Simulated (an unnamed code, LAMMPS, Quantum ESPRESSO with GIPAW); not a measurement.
# From local structure to NMR parameters in Si3Al6Na6F6O15

The model is a fluorine-bearing aluminosilicate glass of 36 atoms, Si3Al6Na6F6O15, relaxed by DFT.

```
atom  surroundings  further  mean bond (Å)
Na10         Na[6]     F3O3          2.382
Na11         Na[5]      F4O          2.382
Na12         Na[6]     F4O2          2.439
Na13         Na[4]      FO3          2.370
Na14         Na[5]     F2O3          2.371
Na15         Na[5]       O5          2.501
```

Q: Estimate the NMR parameters of these atoms (PBEsol; GIPAW shieldings, PAW field gradients).

σ_iso holds no macroscopic shape term. C_Q is for 23Na.

| atom | σ_iso (ppm) | span (ppm) | C_Q (MHz) | η_Q |
| --- | --- | --- | --- | --- |
| Na10 | 529.5 | 24.2 | 2.26 | 0.46 |
| Na11 | 550.0 | 18.5 | -1.13 | 0.78 |
| Na12 | 543.1 | 35.0 | -4.38 | 0.53 |
| Na13 | 544.8 | 28.9 | -3.41 | 0.21 |
| Na14 | 538.5 | 16.5 | 4.45 | 0.13 |
| Na15 | 544.3 | 31.5 | 2.18 | 0.96 |

The 23Na classes overlap, and bond length explains only part of their spread (correlation with the shift (read from the shieldings) -0.22 over 6 atoms). A cell this small, quenched at 50 K/ps, samples local units but gives no reliable shares of them. Strain and the lack of motion tend to raise the couplings of tetrahedral and modifier sites above measured ones. The response used a single k-point, (¼, ¼, ¼). In tests on three oxide cells of about 25 atoms that left errors of 1 to 3.5 ppm on Si and Al, under 1 ppm on B, Li and H and 5 to 12 ppm on O (r.m.s., against a shifted 2×2×2 mesh); other nuclei were not tested. Spans missed by up to 10 ppm on Si and Al and by tens of ppm on O, so none are given for anions.

Simulated data, not a measurement (program: the unnamed code and Quantum ESPRESSO with GIPAW).

Wall times in the study that this comes from, which may hold more runs than are used here (PBEsol, Na2Al2SiO5F2, 36 atoms), on shared hosts:

| program | run | k-mesh | cutoff | hardware | wall time |
| --- | --- | --- | --- | --- | --- |
| unnamed code | SCF and fields at the nuclei | 2×2×2 | 420 eV | 8 threads of Arm Neoverse N1 | 14 s |

Each time is that of one step. Some steps read the files of earlier runs, which need not all be listed here.

[Logs are printed without paths, hosts, clocks, repeated set-up lines and the standing remarks that a program may print on its own settings, such as how far it seeks lower states.]

[Hosts, paths, dates, database ids (printed as entryN), source tags and the programs' standing remarks are cut or masked in the printed files.]

[Where a shifted k mesh is named, it is that of the shielding runs; field gradients and relaxations by the unnamed code can have run on the unshifted mesh.]

[This study's Quantum ESPRESSO runs used a patched development version (8.0dev).]
